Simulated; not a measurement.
# Collinear magnetic orders of 1 ML Co on Nb(001), 1 substrate layers, part 2 of 2

A self-consistent run ends on one state, which hangs on the start. Several orders of 1 ML Co on Nb(001), 1 substrate layers are therefore started and their energies compared.

Plane-wave spin-polarised DFT; first run at PBE; each input names its own settings.

So far, largest site moment (μB): step 4 (order 1, typed as ferro +) 0.431.

## Step 5: Run 2 (antiferro q=(1/2,1/2,0) +−)

Level of this step: PBE; plane-wave spin-polarised DFT, collinear, PAW, self-consistent single point; PAW set soft_1.

Wavevectors q are in fractions of the reciprocal vectors of the first cell as typed.

Opposed moments come next; the k mesh has the same density, so that energies compare.

The cell is doubled to 4 atoms to hold this order.

Input file input.yaml:

```yaml
crystal:
  lattice:
    - [6.6558, 0.0, 0.0]
    - [3.3279, 3.3279, 0.0]
    - [0.0, 0.0, 15.305429]
  atoms:
    - { symbol: Nb, position: [0.0, 0.0, 0.47241759] }
    - { symbol: Nb, position: [0.5, 0.0, 0.47241759] }
    - { symbol: Co, position: [0.0, 0.5, 0.52758241], spin: 2.0 }
    - { symbol: Co, position: [0.5, 0.5, 0.52758241], spin: -2.0 }
magnetization:
  spin_polarized: true
kpoints:
  mp_grid: { grid: [5, 10, 1] }
hamiltonian:
  xc: pbe
  pseudopotentials: { kind: paw, paw: { folder: soft_1 } }
scf:
  occupations: { method: fermi_dirac, width: 0.15 }
  lower_state_search: "off"
checkpoint:
  write: ground.run
  compress: false
  write_wavefunctions: false
  write_every: 100000
```

Launch:

```bash
dft run input.yaml --threads 4 --pin off --max-ram 8192MiB --backend cpu --events-out ev --progress --plain --runs-dir out
```

Numbers of over 12 decimals in the logs are rounded to 6 here.

Output:

```text
[...]
Crystal: 4 atoms, lattice volume = 339.013 Å³
Basis set: ecut = 420 eV, 6619 PW (Γ)
Bands: 41, of which v1, the nominal top of the filled ones, is band 30 counted from 1 (29 counted from 0)
Symmetry: 8 space group operations
[...]
k-points: 12 of 50
[...]
Starting moments: Σ|m| = 4 μB on 2 of 4 sites
Starting magnetic order: antiferromagnet; a translation exchanges its spin sublattices: spin-degenerate at every k-point
[...]
the translation (0.5, 0, 0) carries every atom to within crystal.symmetry.tolerance of an atom of its element with the starting moment reversed, but both spin channels are solved: the dense FFT box has an odd point count along it
SCF iter   1: F=—  HF=-19361.447483 eV  |F-HF|=—  |Δ(HF+E_count)|=         —  Δρ=9.37e-2 (↑9.37e-2 ↓9.37e-2)  dr2=1.08e2  dr2_m=8.96e0  M=-0.000 μB ∫|m|=0.800 μB  β_m=0.30  ethr=3.10e-3  ⟨swp⟩=8.1  Hψ=4577  notcnv=0
[...]
SCF iter  23: F=-19350.629590 eV  HF=-19350.629590 eV  |F-HF|=1.07e-8  |Δ(HF+E_count)|=   3.51e-8  Δρ=1.28e-6 (↑1.28e-6 ↓1.15e-6)  dr2=1.01e-8  dr2_m=2.85e-9  M=-0.000 μB ∫|m|=1.913 μB  ethr=1.67e-10  ⟨swp⟩=1.3  Hψ=2357  notcnv=0
SCF 1 converged in 23 iterations: F = -19350.629590 eV  dr2 = 1.01e-8
[...]
SCF converged after 23 iterations
Magnetization: -0.0003 μB (29.9998 up, 30.0002 down)
Absolute magnetization: 1.9265 μB (∫|ρ↑−ρ↓|, with the PAW one-centre terms)
[...]
Per-site moments (μB) at R_I (Å): [(-7.631180322149647e-5, 1.031278), (-7.631180322173612e-5, 1.031278), (0.768295, 1.031278), (-0.768300, 1.031278)]
Free energy (F): -19350.629590 eV
[...]
Internal energy: -19350.117367 eV  (E = F + TS)
E sigma→0 (E₀):  -19350.373478 eV
Entropy (-TS):   -0.512223 eV (-128.056 meV/atom)
Fermi energy:    -0.247836 eV
[...]
```

Wall time 16 s (4 threads of Arm Neoverse V1, shared host); peak memory 0.75 GiB.

Site moment by atom:

```csv
atom,site moment (μB)
Nb1,0.000
Nb2,0.000
Co3,0.768
Co4,-0.768
```

The run ends antiferromagnetic, with moments up to 0.768 μB, 4.62 meV an atom below the first run in free energy.

## Step 6: Run 3 (antiferro q=(0,1/2,0) +−)

A self-consistent run from these starting moments shows which magnetic state they lead to.

The cell is doubled to 4 atoms to hold this order.

This run holds the same structure in another cell (a 6.656 → 3.328 Å, b 4.706 → 6.656 Å, γ 45.0 → 90.0°).

input.yaml, the sections that differ from step 5:

```yaml
crystal:
  lattice:
    - [3.3279, 0.0, 0.0]
    - [0.0, 6.6558, 0.0]
    - [0.0, 0.0, 15.305429]
  atoms:
    - { symbol: Nb, position: [0.0, 0.0, 0.47241759] }
    - { symbol: Nb, position: [0.0, 0.5, 0.47241759] }
    - { symbol: Co, position: [0.5, 0.25, 0.52758241], spin: 2.0 }
    - { symbol: Co, position: [0.5, 0.75, 0.52758241], spin: -2.0 }
kpoints:
  mp_grid: { grid: [10, 5, 1] }
# magnetization, hamiltonian, scf, checkpoint: as in step 5
```

Output:

```text
[...]
Crystal: 4 atoms, lattice volume = 339.013 Å³
Basis set: ecut = 420 eV, 6667 PW (Γ)
Bands: 41, of which v1, the nominal top of the filled ones, is band 30 counted from 1 (29 counted from 0)
Symmetry: 4 space group operations
[...]
k-points: 18 of 50
[...]
Starting moments: Σ|m| = 4 μB on 2 of 4 sites
[...]
Absolute magnetization: 2.0169 μB (∫|ρ↑−ρ↓|, with the PAW one-centre terms)
[...]
Per-site moments (μB) at R_I (Å): [(-2.4076938421904725e-6, 1.031278), (-2.4076938422785033e-6, 1.031278), (0.783660, 1.031278), (-0.783667, 1.031278)]
Free energy (F): -19350.635794 eV
[...]
Internal energy: -19350.119419 eV  (E = F + TS)
E sigma→0 (E₀):  -19350.377607 eV
Entropy (-TS):   -0.516376 eV (-129.094 meV/atom)
Fermi energy:    -0.266680 eV
[...]
[key lines of the parts left out:]
SCF converged after 21 iterations
Magnetization: -0.0000 μB (30.0000 up, 30.0000 down)
```

It took 21 s on 4 threads; peak memory 0.81 GiB.

Site moment by atom:

```csv
atom,site moment (μB)
Nb1,0.000
Nb2,0.000
Co3,0.784
Co4,-0.784
```

The run ends antiferromagnetic, with moments up to 0.784 μB, 6.17 meV an atom below the first run in free energy.

## Step 7: Energies of the orders

Lowest of the starts tried; no proof of the ground state. Ranking, by row:

```csv
typed order,final state,order kept,energy over the lowest (meV an atom),energy (meV a magnetic atom),largest moment (μB),net moment (μB a cell),atoms
"antiferro q=(0,1/2,0) +-",antiferromagnetic,yes,0,0,0.784,0,4
"antiferro q=(1/2,1/2,0) +-",antiferromagnetic,yes,1.551,3.102,0.768,0,4
ferro +,ferromagnetic,yes,6.167,12.33,0.431,0.703,2
```

## Step 8: Check by the couplings

Couplings from a run on the lowest state (constrained moments), for some of the shells:

```csv
pair,distance (Å),mean J (meV),range within the shell (meV)
Co–Co,3.33,-1.80,0.11
Co–Co,4.71,-1.55,0
```

With E = −Σ J e·e over ordered pairs, summed pair by pair out to 6.66 Å, the orders cost (meV a magnetic atom):

```csv
typed order,self-consistent,from the couplings
"antiferro q=(0,1/2,0) +-",0.0,0.0
"antiferro q=(1/2,1/2,0) +-",3.1,5.5
ferro +,12.3,19.9
```

## Step 9: Results

```
lowest state found                : antiferromagnetic (typed antiferro q=(0,1/2,0) +−)
largest site moment in that state : 0.784 μB
net moment a cell in that state   : 0 μB
next state                        : antiferromagnetic, 3.10 meV a magnetic atom higher
```

In words: Of the runs that finished, the antiferromagnetic state from the start «antiferro q=(0,1/2,0) +−» lies lowest, with moments up to 0.784 μB, 3.1 meV a magnetic atom below the next, another antiferromagnetic state. A coupling run on the lowest state with moments reads a negative rotation (-0.055 meV a cell at q = (-0.50, 0.00, 0.00) of its cell, a point of a coarse mesh), so another order, collinear or not, may lie lower; for orders in the ranking the self-consistent energies outweigh this reading. The couplings rank the orders as the self-consistent runs do; the largest miss is 7.52 meV, on an order at 12.3 meV. These are free energies at a smearing of 0.15 eV.

To bear in mind: Only free energies at a smearing of 0.15 eV are compared; with states at the Fermi level the differences shift at zero width. Only the starts of this study were tried, which is no proof of the ground state: further patterns and wavevectors are not in the ranking. The program's own search for lower states was off in the run that this rests on.

[Logs and program files are shortened in this print: banners, set-up blocks, solver, clock and traceback lines can be left out without a mark of their own.]

[Logs are printed without paths, hosts, clocks, repeated set-up lines and the standing remarks that a program may print on its own settings, such as how far it seeks lower states.]

[Hosts, paths, dates, database ids (printed as entryN), source tags and the programs' standing remarks are cut or masked in the printed files.]

[Where a cell is said to come from a database of computed structures, the database is the Materials Project.]
